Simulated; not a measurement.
Records of electronic-structure calculations.

**2H-CrOS monolayer in a perpendicular field**

The cell holds 3 atoms: 1 S, 1 Cr and 1 O. Its edges and angles: a = 2.813 Å, b = 2.813 Å, c = 20.628 Å, α = 90.0°, β = 90.0°, γ = 120.0°. Vacuum lies along c.

```
method                                     : plane-wave DFT, PBE-D3(BJ), built-in PAW (and 1 further level or step)
program                                    : unnamed code
settings of one run                        : cutoff 420 eV, 18×18×1 k-mesh, smearing width 0.02585 eV, 1 layers, stack 2H-CrOS monolayer
cost                                       : 4 runs, 47 s in all on 2 threads of AMD EPYC 7R13 (Zen 3), shared host (the runs of this entry)
notes                                      : This run has no spin polarisation, although Cr can carry a moment. The program’s warnings: xc potential rough in thin density. Semilocal functionals give gaps that are too small, and excitons are not included. The main runs have no spin polarisation; a magnetic state could lie lower and would change these results.
gap without field                          : 0.265 eV
ionisation energy, upper face              : 7.07 eV
electron affinity, upper face              : 6.80 eV
step between the vacuum levels             : 2.48 eV
equivalent conductor thickness, atoms held : 4.23 Å
```

The induced dipole equals that of a perfect conductor 4.23 Å thick, while the outer atoms lie 2.63 Å apart; an out-of-plane ε follows only once a thickness t is chosen, by 1 − 1/ε = 4.23 Å / t. The two faces differ: the vacuum level above lies 2.48 eV higher than the one below.

[Logs are printed without paths, hosts, clocks, repeated set-up lines and the standing remarks that a program may print on its own settings, such as how far it seeks lower states.]

[Hosts, paths, dates, database ids (printed as entryN), source tags and the programs' standing remarks are cut or masked in the printed files.]

[Maps of the electrostatic potential energy from the program leave out the sawtooth potential of an applied field or a dipole correction, so their vacuum need not be flat; planar profiles and work functions include it.]
